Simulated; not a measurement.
## From PBE to G0W0: BiB2P (ordered alloy, started on the zincblende lattice) (I-42d)

How far does one-shot GW move the PBE gap of BiB2P (ordered alloy, started on the zincblende lattice) (I-42d)?

Method: PBE, then G0W0 on it, plane waves, PAW.

## 1. Starting point

The structure is tetragonal, space group I-42d (No. 122). Conventional cell: a = 4.867 Å, b = 4.867 Å, c = 9.733 Å, α = 90.00°, β = 90.00°, γ = 90.00°. Nearest to P lie 4 B at 2.11 Å. B has 2 Bi at 2.11 Å and 2 P at 2.11 Å nearest. Nearest to Bi lie 4 B at 2.11 Å. It derives from B1Bi1. Farther neighbours are not listed.

The start is a generated structure, not a measured one. Spin-orbit coupling is left out unless a step names it. The default PAW set here is soft_2. Its files were made with PBE.

## 2. Relaxation

Gaps follow bond lengths, so the structure is brought to rest first.

This step: DFT, PBE, plane waves, PAW.

The input, input.yaml:

```yaml
crystal:
  lattice:
    - [-2.4333581796, 2.4333581796, 4.8667163591]
    - [2.4333581796, -2.4333581796, 4.8667163591]
    - [2.4333581796, 2.4333581796, -4.8667163591]
  atoms:
    - { symbol: P, position: [0.0, 0.0, 0.0] }
    - { symbol: B, position: [0.625, 0.625, 0.5] }
    - { symbol: P, position: [0.25, 0.75, 0.5] }
    - { symbol: B, position: [0.875, 0.375, 0.0] }
    - { symbol: Bi, position: [0.5, 0.5, 0.0] }
    - { symbol: B, position: [0.125, 0.125, 0.5] }
    - { symbol: Bi, position: [0.75, 0.25, 0.5] }
    - { symbol: B, position: [0.375, 0.875, 0.0] }
kpoints:
  mp_grid: { grid: [6, 6, 6] }
hamiltonian:
  xc: pbe
scf:
  occupations: { method: fermi_dirac, width: 0.02 }
relax:
  f_tol: 0.01
  max_steps: 100
  cell: {}
```

Started as:

```bash
$ dft run input.yaml --threads 4 --pin off --max-ram 17510MiB --backend cpu --events-out ev --progress --plain --runs-dir out
```

Numbers of over 12 decimals in the logs are rounded to 6 here.

What it wrote:

```text
Engine: dft, aarch64-unknown-linux-gnu
Pseudopotentials: kind: paw
Pseudopotential: P, paw, valence charge 5, recommended cutoff 420 eV (normal), P.paw
Pseudopotential: B, paw, valence charge 3, recommended cutoff 420 eV (normal), B.paw
Pseudopotential: Bi, paw, valence charge 15, recommended cutoff 420 eV (normal), Bi.paw
Functional definition: PBE
  parameter kappa = 0.804
  parameter beta = 0.066725
  exchange = pbe_x(kappa = kappa, mu = beta*pi^2/3)
  correlation = pbe_c(beta = beta)
Crystal: 8 atoms, lattice volume = 115.268 Å³
Basis set: ecut = 420 eV, 2245 PW (Γ), exchange–correlation on 80×80×80 points (8 copies of the dense FFT grid, shifted against one another)
Bands: 34, of which v1, the nominal top of the filled ones, is band 26 counted from 1 (25 counted from 0)
Symmetry: 8 space group operations
Space group: I-42d (ITA 122), of the structure as read, at distance tolerance 4.9e-5 Å
k-points: 30 of 216 (time reversal used)
Non-local potential: P, projectors of the file, l = 0: 2, l = 1: 2, l = 2: 2
Non-local potential: B, projectors of the file, l = 0: 2, l = 1: 2, l = 2: 1
Non-local potential: Bi, projectors of the file, l = 0: 2, l = 1: 2, l = 2: 2, l = 3: 2
PAW form: soft (Blöchl's): semilocal exchange-correlation on the pseudo side does not see the compensation charge
PAW one-centre angular grid: P, 110 points (default); XC on 64 Gauss nodes
PAW one-centre angular grid: B, 110 points (default); XC on 64 Gauss nodes
PAW one-centre angular grid: Bi, 590 points (default); XC on 64 Gauss nodes
Initial density: superposition of atomic densities (neutral atoms: chi_scale 0, normalization atom), corrected by the library's trained network
Initial wavefunctions: pseudopotential atomic-orbital guess
Functional: x = pbe(κ = 0.804, μ = 0.219515), c = pbe(β = 0.066725)
SCF iter   1: F=—  HF=-26922.430552 eV  |F-HF|=—  |Δ(HF+E_count)|=         —  Δρ=2.56e-3  dr2=1.00e-2  ethr=1.77e-3  ⟨swp⟩=7.7  Hψ=5226  notcnv=0  defer=2
preconditioner: auto → Resta (q_TF=auto, 2.389 Å⁻¹)  ε∞=3.3  [insulator: Δε(μ)=0.922 eV  Ē_g=16.514 eV  σ=0.020 eV  W_gap=1.00  n_scr=30 (ndim 8)  ℏωp=24.9 eV  f_vac=0.000  D(μ)=0.00/eV (n_scr^D=0)  ε∞_Penn≈3.3]
SCF iter   2: F=—  HF=-26922.430325 eV  |F-HF|=—  |Δ(HF+E_count)|=   2.27e-4  Δρ=9.24e-4  dr2=7.60e-4  ethr=1.93e-5  ⟨swp⟩=3.8  Hψ=2320  notcnv=0  defer=85
SCF iter   3: F=—  HF=-26922.430679 eV  |F-HF|=—  |Δ(HF+E_count)|=   3.54e-4  Δρ=3.40e-4  dr2=6.27e-5  ethr=1.46e-6  ⟨swp⟩=2.3  Hψ=1356  notcnv=0  defer=85
SCF iter   4: F=—  HF=-26922.430768 eV  |F-HF|=—  |Δ(HF+E_count)|=   8.90e-5  Δρ=4.34e-5  dr2=1.20e-6  ethr=1.21e-7  ⟨swp⟩=2.0  Hψ=1414  notcnv=0  defer=85
iter 5 did not close the SCF: its close was put off for the readings that it lacked (scf_convergence_deferred on its scf_iter line)
SCF iter   5: F=-26922.430770 eV  HF=-26922.430770 eV  |F-HF|=4.86e-8  |Δ(HF+E_count)|=   2.13e-6  Δρ=8.46e-6  dr2=6.31e-8  ethr=2.30e-9  ⟨swp⟩=2.0  Hψ=1415  notcnv=0  defer=85
SCF iter   6: F=-26922.430770 eV  HF=-26922.430770 eV  |F-HF|=1.01e-9  |Δ(HF+E_count)|=   6.78e-8  Δρ=1.49e-6  dr2=3.36e-9  ethr=1.21e-10  ⟨swp⟩=3.0  Hψ=4020  notcnv=0
SCF 1 converged in 6 iterations: F = -26922.430770 eV  dr2 = 3.36e-9
  greatest PAW one-centre occupation: 0.987 electrons in one spin orbital (limit 2), on the Bi atom at site 4 (counted from 0), in its partial waves of l = 2
relax step   1: F+E_penalty+E_count = -26922.43077004 eV  Δ(F+E_penalty+E_count) = +0.000e0 eV  max|allowed force component| = 5.145e0 eV/Å  Δτ_max = 0.0000 Å  P = +19.516 GPa  Ω = 115.268 Å³  (6 SCF iters, dr2 threshold 1.00e-7 eV, accepted)
[... from here on, the SCF cycles and remarks between the steps are left out ...]
relax step   2: F+E_penalty+E_count = -26925.52640636 eV  Δ(F+E_penalty+E_count) = -3.096e0 eV  max|allowed force component| = 1.603e0 eV/Å  Δτ_max = 0.1930 Å  P = +0.140 GPa  Ω = 125.763 Å³  energy of the carried Pulay correction = -6.824e-3 eV  (7 SCF iters, dr2 threshold 8.00e-7 eV, accepted)
relax step   3: F+E_penalty+E_count = -26925.92086849 eV  Δ(F+E_penalty+E_count) = -3.945e-1 eV  max|allowed force component| = 5.364e-2 eV/Å  Δτ_max = 0.1388 Å  P = +4.127 GPa  Ω = 120.448 Å³  energy of the carried Pulay correction = -3.444e-3 eV  (6 SCF iters, dr2 threshold 8.00e-7 eV, accepted)
relax step   4: F+E_penalty+E_count = -26925.98743072 eV  Δ(F+E_penalty+E_count) = -6.656e-2 eV  max|allowed force component| = 8.281e-2 eV/Å  Δτ_max = 0.0120 Å  P = +0.692 GPa  Ω = 123.783 Å³  energy of the carried Pulay correction = -5.582e-3 eV  (5 SCF iters, dr2 threshold 8.00e-7 eV, accepted)
relax step   5: F+E_penalty+E_count = -26925.99001593 eV  Δ(F+E_penalty+E_count) = -2.585e-3 eV  max|allowed force component| = 2.764e-2 eV/Å  Δτ_max = 0.0047 Å  P = +0.056 GPa  Ω = 124.452 Å³  energy of the carried Pulay correction = -6.005e-3 eV  (5 SCF iters, dr2 threshold 8.00e-7 eV, accepted)
relax step   6: F+E_penalty+E_count = -26925.99017938 eV  Δ(F+E_penalty+E_count) = -1.634e-4 eV  max|allowed force component| = 3.302e-4 eV/Å  Δτ_max = 0.0024 Å  P = +0.005 GPa  Ω = 124.503 Å³  energy of the carried Pulay correction = -6.037e-3 eV  (4 SCF iters, dr2 threshold 7.08e-8 eV, accepted)
relax step   7: F+E_penalty+E_count = -26925.99838246 eV  Δ(F+E_penalty+E_count) = -8.203e-3 eV  max|allowed force component| = 3.378e-4 eV/Å  Δτ_max = 0.0000 Å  P = +0.070 GPa  Ω = 124.503 Å³  stress off target by 7.84e-2 GPa  SCF on the basis re-selected at this cell (its energy is not comparable with the rows above)  (6 SCF iters)
relax step   8: F+E_penalty+E_count = -26925.99835419 eV  Δ(F+E_penalty+E_count) = +2.826e-5 eV  max|allowed force component| = 1.107e-4 eV/Å  Δτ_max = 0.0000 Å  P = +0.002 GPa  Ω = 124.577 Å³  energy of the carried Pulay correction = -4.593e-5 eV  (4 SCF iters, dr2 threshold 1.54e-8 eV, accepted)
relax step   9: F+E_penalty+E_count = -26925.99839158 eV  Δ(F+E_penalty+E_count) = -3.739e-5 eV  max|allowed force component| = 1.120e-4 eV/Å  Δτ_max = 0.0000 Å  P = +0.002 GPa  Ω = 124.577 Å³  stress off target by 2.90e-3 GPa  SCF on the basis re-selected at this cell (its energy is not comparable with the rows above)  (5 SCF iters)
basis re-selected at this cell: Δ(F+E_penalty+E_count) = -3.739e-5 eV, ΔP = +0.000 GPa vs the last step (what re-selecting the basis moved, of the pressure what is left beyond the Pulay correction that the steps carried, after the strain that the cell walked since its last selection, with what the two solves' SCF thresholds leave and, on support functions, any second-order correction that the steps lacked; it is no m [...]
SCF converged after 5 iterations
Free energy (F): -26925.998392 eV
Harris-Foulkes:  -26925.998392 eV  (|F-HF|=3.27e-11)
Internal energy: -26925.998392 eV  (E = F + TS)
E sigma→0 (E₀):  -26925.998392 eV
Entropy (-TS):   -0.000000 eV (-0.000 meV/atom)
Fermi energy:    10.591745 eV
--- Per-component energies (eV) ---
  E_band       = -107.973967
  E_kinetic    = 938.275747
  E_local      = -3265.806826  (includes V_loc(G=0)·N_el)
  E_nonlocal   = 1232.956723
  E_hartree    = 1074.023210
  E_xc         = -551.133419
  E_vxc        = -559.611069  (∫ρ·V_xc dr)
  E_paw        = -22782.873055  (= ΣΔE_a)
  E_vpaw       = -601.834206  (= ΣTr[D̂ρ^β])
  E_aug_tail   = -0.000881  (compensation charges beyond the density's cutoff)
  E_ewald      = -3571.439890
  E_smearing   = -0.000000  (= −TS)
  E_closure    = 0.000000  (closes the sum)
  Σ components = -26925.998392   (vs F -26925.998392, Δ=0.00e0)
--- Forces (eV/Å), atoms counted from 1 ---
  atom   1  P     -0.00000000     0.00000000     0.00000000
  atom   2  B     -0.00011199    -0.00000000     0.00000000
  atom   3  P     -0.00000000     0.00000000     0.00000000
  atom   4  B      0.00000000    -0.00011199    -0.00000000
  atom   5  Bi    -0.00000000     0.00000000     0.00000000
  atom   6  B      0.00011199    -0.00000000    -0.00000000
  atom   7  Bi    -0.00000000     0.00000000     0.00000000
  atom   8  B      0.00000000     0.00011199     0.00000000
  max |Σ_I F_I| component: 1.19e-16 eV/Å
--- Stress (GPa, compression-positive) ---
        0.002093      -0.000000      -0.000000
       -0.000000       0.002093       0.000000
       -0.000000       0.000000       0.002897
  P = ⅓ Tr σ = 0.0024 GPa (0.024 kbar)
--- Relaxed structure (7 steps of the walk, 7 accepted, 2 SCFs on fresh bases) ---
  F+E_penalty+E_count = -26925.99839158 eV   max|allowed force component| = 1.120e-4 eV/Å   (the final SCF, on the basis selected at the relaxed cell)
  cell:  # Å, volume = 124.5765 Å³
    - [-2.517924, 2.517924, 4.912370]
    - [2.517924, -2.517924, 4.912370]
    - [2.517924, 2.517924, -4.912370]
  atoms:
    - { symbol: P, position: [0, 0, 0] }
    - { symbol: B, position: [0.625, 0.692174, 0.567174] }
    - { symbol: P, position: [0.250000, 0.75, 0.5] }
    - { symbol: B, position: [0.942174, 0.375000, 0.067174] }
    - { symbol: Bi, position: [0.500000, 0.500000, 0] }
    - { symbol: B, position: [0.125000, 0.057826, 0.432826] }
    - { symbol: Bi, position: [0.75, 0.250000, 0.5] }
    - { symbol: B, position: [0.307826, 0.875000, -0.067174] }
```

The job ended after 25 s (4 threads of Arm Neoverse V1, shared host; peak memory 0.48 GiB).

Relaxation path:

| step | energy less that of the first step (eV) | largest force component (eV/Å) | pressure (GPa) | volume (Å³) |
| --- | --- | --- | --- | --- |
| 1 | 0.0000 | 5.1446 | 19.52 | 115.27 |
| 2 | -3.0956 | 1.6026 | 0.14 | 125.76 |
| 3 | -3.4901 | 0.0536 | 4.13 | 120.45 |
| 4 | -3.5567 | 0.0828 | 0.69 | 123.78 |
| 5 | -3.5592 | 0.0276 | 0.06 | 124.45 |
| 6 | -3.5594 | 0.0003 | 0.00 | 124.50 |
| 7* | -3.5676 | 0.0003 | 0.07 | 124.50 |
| 8 | -3.5676 | 0.0001 | 0.00 | 124.58 |
| 9* | -3.5676 | 0.0001 | 0.00 | 124.58 |

Relaxation steps marked * repeat the geometry before them on a plane-wave basis chosen anew for their cell, so energy and pressure can jump there.

Forces are held to the 8 operations that the run works with; a distortion that breaks them can't arise in this run.

| conventional cell, symmetrised | before | after | change |
| --- | --- | --- | --- |
| a (Å) | 4.867 | 5.036 | +3.5 % |
| b (Å) | 4.867 | 5.036 | +3.5 % |
| c (Å) | 9.733 | 9.825 | +0.9 % |
| volume (Å³/atom) | 14.41 | 15.57 | +8.1 % |

The atoms that moved most (Å, as changes of fractional coordinates times the final cell):

| atom | dx | dy | dz | length |
| --- | --- | --- | --- | --- |
| B2 | 0.338 | 0.000 | 0.000 | 0.338 |
| B6 | -0.338 | 0.000 | 0.000 | 0.338 |
| B8 | 0.000 | -0.338 | 0.000 | 0.338 |
| B4 | 0.000 | 0.338 | 0.000 | 0.338 |

## 3. The PBE band structure

The cheap functional maps the bands first; the places of the edges decide which points the dearer methods must see.

The input, input.yaml:

```yaml
crystal:
  lattice:
    - [-2.5179240962, 2.5179240962, 4.9123696001]
    - [2.5179240962, -2.5179240962, 4.9123696001]
    - [2.5179240962, 2.5179240962, -4.9123696001]
  atoms:
    - { symbol: P, position: [0.0, 0.0, 0.0] }
    - { symbol: B, position: [0.625, 0.6921736094, 0.5671736094] }
    - { symbol: P, position: [0.25, 0.75, 0.5] }
    - { symbol: B, position: [0.9421736094, 0.375, 0.0671736094] }
    - { symbol: Bi, position: [0.5, 0.5, 0.0] }
    - { symbol: B, position: [0.125, 0.0578263906, 0.4328263906] }
    - { symbol: Bi, position: [0.75, 0.25, 0.5] }
    - { symbol: B, position: [0.3078263906, 0.875, -0.0671736094] }
kpoints:
  mp_grid: { grid: [6, 6, 6] }
  band_path:
    path:
      - [[0.0, 0.0, 0.0], [0.0, 0.0, 0.5], [0.25, 0.25, 0.25], [0.0, 0.5, 0.0], [0.0, 0.0, 0.0], [0.5, 0.5, -0.5], [0.3125, 0.6875, -0.3125]]
      - [[-0.3125, 0.3125, 0.3125], [0.0, 0.0, 0.0]]
      - [[0.0, 0.0, 0.5], [-0.125, 0.125, 0.5]]
      - [[0.5, 0.5, -0.125], [0.5, 0.5, -0.5]]
    npoints: 10
hamiltonian:
  xc: pbe
scf:
  occupations: { method: fermi_dirac, width: 0.02 }
  n_extra_bands: 6
output:
  eigenvalues: true
  forces: true
  stress: true
  write_density: true
  write_potential: true
  elf: true
  volumetric_format: npy
```

What it wrote:

```text
[...]
Crystal: 8 atoms, lattice volume = 124.577 Å³
Basis set: ecut = 420 eV, 2421 PW (Γ), exchange–correlation on 90×90×90 points (8 copies of the dense FFT grid, shifted against one another)
Bands: 32, of which v1, the nominal top of the filled ones, is band 26 counted from 1 (25 counted from 0)
Symmetry: 8 space group operations
[...]
k-points: 30 of 216 (time reversal used)
[...]
SCF iter   1: F=—  HF=-26926.000103 eV  |F-HF|=—  |Δ(HF+E_count)|=         —  Δρ=1.90e-3  dr2=4.40e-3  ethr=1.77e-3  ⟨swp⟩=8.7  Hψ=4938  notcnv=0
[...]
SCF iter   6: F=-26925.998392 eV  HF=-26925.998392 eV  |F-HF|=2.79e-9  |Δ(HF+E_count)|=   1.93e-7  Δρ=2.88e-6  dr2=1.16e-8  ethr=1.92e-10  ⟨swp⟩=16.7  Hψ=7876  notcnv=0
SCF 1 converged in 6 iterations: F = -26925.998392 eV  dr2 = 1.16e-8
[...]
NSCF: frozen V_eff on 94 k-points
SCF converged after 6 iterations
Free energy (F): -26925.998392 eV
[...]
Internal energy: -26925.998392 eV  (E = F + TS)
E sigma→0 (E₀):  -26925.998392 eV
Entropy (-TS):   -0.000000 eV (-0.000 meV/atom)
Fermi energy:    10.591769 eV
[...]
--- Forces (eV/Å), atoms counted from 1 ---
  atom   1  P      0.00000000    -0.00000000    -0.00000000
  atom   2  B     -0.00009628     0.00000000     0.00000000
  atom   3  P      0.00000000     0.00000000    -0.00000000
  atom   4  B     -0.00000000    -0.00009628     0.00000000
  atom   5  Bi    -0.00000000    -0.00000000     0.00000000
  atom   6  B      0.00009628     0.00000000     0.00000000
  atom   7  Bi    -0.00000000     0.00000000     0.00000000
  atom   8  B     -0.00000000     0.00009628     0.00000000
  max |Σ_I F_I| component: 2.82e-17 eV/Å
--- Stress (GPa, compression-positive) ---
        0.002116       0.000000      -0.000000
        0.000000       0.002116      -0.000000
       -0.000000      -0.000000       0.002886
  P = ⅓ Tr σ = 0.0024 GPa (0.024 kbar)
--- Band table (eV; the first three rows and the last of 30) ---
  k-point 0: bands = [... 22 lower, 7.2888, 10.2555, 10.2555, 10.3269, 10.9789, 11.4009, 13.2952, 13.5971, ... 2 higher]
  k-point 1: bands = [... 22 lower, 7.6853, 8.7472, 9.5818, 10.1362, 11.3959, 13.0537, 13.4927, 13.6365, ... 2 higher]
  k-point 2: bands = [... 22 lower, 8.0194, 8.2467, 9.2038, 9.8273, 12.0711, 13.1092, 13.5598, 13.6194, ... 2 higher]
  k-point 29: bands = [... 22 lower, 8.0010, 8.0010, 8.9427, 8.9427, 11.1848, 11.1848, 11.9362, 11.9362, ... 2 higher]
```

Elapsed: 8.2 s, on 4 threads; peak memory 0.57 GiB; 32 s of CPU time.

Numbers from this step:

| Quantity | Value |
| --- | --- |
| pressure | 0.002373 GPa |
| filled bands | 26 |
| gap | 0.5358 eV |
| valence top at | Γ |
| conduction bottom at | k = (0.250, 0.250, -0.250) |
| least direct gap | 0.6520 eV |

The gap is indirect, with the least direct gap 0.12 eV higher.

Electronic bands along the path, in eV, zero at the top of the highest nominally filled band:

| point | band 23 | band 24 | band 25 | band 26 | band 27 | band 28 | band 29 | band 30 |
| --- | --- | --- | --- | --- | --- | --- | --- | --- |
| Γ | -3.04 | -0.07 | -0.07 | 0.00 | 0.65 | 1.07 | 2.97 | 3.27 |
| halfway | -2.51 | -2.18 | -1.21 | -0.33 | 1.36 | 3.13 | 3.24 | 3.33 |
| X | -1.26 | -1.26 | -0.70 | -0.70 | 1.75 | 1.75 | 2.95 | 2.95 |
| halfway | -1.30 | -1.30 | -0.91 | -0.91 | 1.95 | 1.95 | 2.98 | 2.98 |
| P | -1.37 | -1.37 | -1.06 | -1.06 | 2.14 | 2.14 | 3.01 | 3.01 |
| halfway | -2.02 | -2.01 | -1.41 | -1.09 | 2.32 | 2.62 | 3.51 | 3.62 |
| N | -2.89 | -2.46 | -1.97 | -0.89 | 2.74 | 2.86 | 3.09 | 3.84 |
| halfway | -2.80 | -1.68 | -1.07 | -0.36 | 1.88 | 2.56 | 2.63 | 2.95 |
| Γ | -3.04 | -0.07 | -0.07 | 0.00 | 0.65 | 1.07 | 2.97 | 3.27 |
| halfway | -2.62 | -1.12 | -0.98 | -0.98 | 0.54 | 1.73 | 2.50 | 2.71 |
| M | -2.33 | -2.33 | -1.38 | -1.38 | 0.86 | 0.86 | 1.61 | 1.61 |
| halfway | -2.59 | -2.12 | -1.80 | -1.17 | 1.11 | 1.39 | 2.09 | 2.45 |
| S | -2.90 | -2.42 | -1.30 | -0.74 | 1.41 | 2.20 | 3.55 | 3.85 |
| jump to S0 | -2.90 | -2.42 | -1.30 | -0.74 | 1.41 | 2.20 | 3.55 | 3.85 |
| halfway | -2.70 | -1.64 | -1.24 | -0.70 | 2.31 | 2.48 | 2.90 | 3.10 |
| Γ | -3.04 | -0.07 | -0.07 | 0.00 | 0.65 | 1.07 | 2.97 | 3.27 |
| jump to X | -1.26 | -1.26 | -0.70 | -0.70 | 1.75 | 1.75 | 2.95 | 2.95 |
| halfway | -1.30 | -1.30 | -0.87 | -0.87 | 1.87 | 1.87 | 3.17 | 3.17 |
| R | -1.43 | -1.43 | -1.18 | -1.18 | 2.08 | 2.08 | 3.56 | 3.56 |
| jump to G | -1.43 | -1.43 | -1.18 | -1.18 | 2.08 | 2.08 | 3.56 | 3.56 |
| halfway | -1.97 | -1.97 | -1.64 | -1.64 | 1.83 | 1.83 | 2.20 | 2.20 |
| M | -2.33 | -2.33 | -1.38 | -1.38 | 0.86 | 0.86 | 1.61 | 1.61 |

Electrostatic potential energy in the ac plane of the conventional cell at fractional y = 0.000, with atoms of P and Bi within 0.2 Å of it. With pseudopotentials it is smooth inside the atoms' cores, unlike the true potential.

Ten even steps from '_' (-74 eV) to '@' (14 eV), each cell a mean:
```
..==##@@@@@@@@@@@@@@@@%%++::
**##@@@@@@@@@@@@@@@@@@@@%%**
@@@@@@@@@@@@@@@@@@@@@@@@@@@@
@@@@@@@@@@@@%%%%%%@@@@@@@@@@
@@@@@@@@@@##====**%%@@@@@@@@
@@@@@@@@%%++....--##@@@@@@@@
@@@@@@@@%%++::..--##@@@@@@@@
@@@@@@@@@@%%****##@@@@@@@@@@
@@@@@@@@@@@@@@@@@@@@@@@@@@@@
####@@@@@@@@@@@@@@@@@@@@%%##
..--##@@@@@@@@@@@@@@@@%%++::
____++%%@@@@@@@@@@@@@@##::__
__..**%%@@@@@@@@@@@@@@##--__
--++%%@@@@@@@@@@@@@@@@%%##==
%%%%@@@@@@@@@@@@@@@@@@@@@@%%
@@@@@@@@@@%%######%%@@@@@@@@
@@@@@@@@%%++::..--##@@@@@@@@
@@@@@@@@##::______++%%@@@@@@
@@@@@@@@##--____..**%%@@@@@@
@@@@@@@@%%##==--++%%@@@@@@@@
@@@@@@@@@@@@%%%%%%@@@@@@@@@@
%%%%@@@@@@@@@@@@@@@@@@@@@@%%
--++%%@@@@@@@@@@@@@@@@@@##==
..--##@@@@@@@@@@@@@@@@%%++..
```
Columns run along a (5.0 Å; values clipped at the 3rd and 97th percentile), rows up along c (9.8 Å), edges of the conventional cell, whose origin can differ from the input's. Atoms in or near the plane, at fractional coordinates: P at (0.50, 0.75), P at (0.00, 0.00), Bi at (0.50, 0.25), Bi at (0.00, 0.50).

Valence density in the ac plane of the conventional cell at fractional y = 0.000, with atoms of P and Bi within 0.2 Å of it. It is the smooth field of the valence electrons, not physical close to the nuclei.

Ten steps, logarithmic in the rise over the least value, from '0' (0.0 e/Å³) to '9' (7.4 e/Å³), each cell a mean:
```
34432100012454
44432111123444
33333222233333
12233444443322
01134544543210
00124431443100
00023433442100
01123444432110
22222333322222
54322211222345
87532100112468
99632000012589
98631000012479
76421100012357
43222222222234
11123455432111
00124688753100
00125899963100
00125799863210
11123577643211
22222344332222
43321111112234
44421000012344
14431000012343
```
Columns run along a (5.0 Å), rows up along c (9.8 Å), edges of the conventional cell, whose origin can differ from the input's. Atoms in or near the plane, at fractional coordinates: P at (0.50, 0.75), P at (0.00, 0.00), Bi at (0.50, 0.25), Bi at (0.00, 0.50).

[end of part 1 of 2]

[Paths, hosts, dates, memory and timing lines, banners, echoed tables and standing remarks are left out of the program output.]

[Logs are printed without paths, hosts, clocks, repeated set-up lines and the standing remarks that a program may print on its own settings, such as how far it seeks lower states.]

[Runs of the session that timed out or met a known fault of the program may be left out.]

[Cells called generated may have been cut or substituted from an entry of the Crystallography Open Database or the Materials Project.]

[Hosts, paths, dates, database ids (printed as entryN), source tags and the programs' standing remarks are cut or masked in the printed files.]
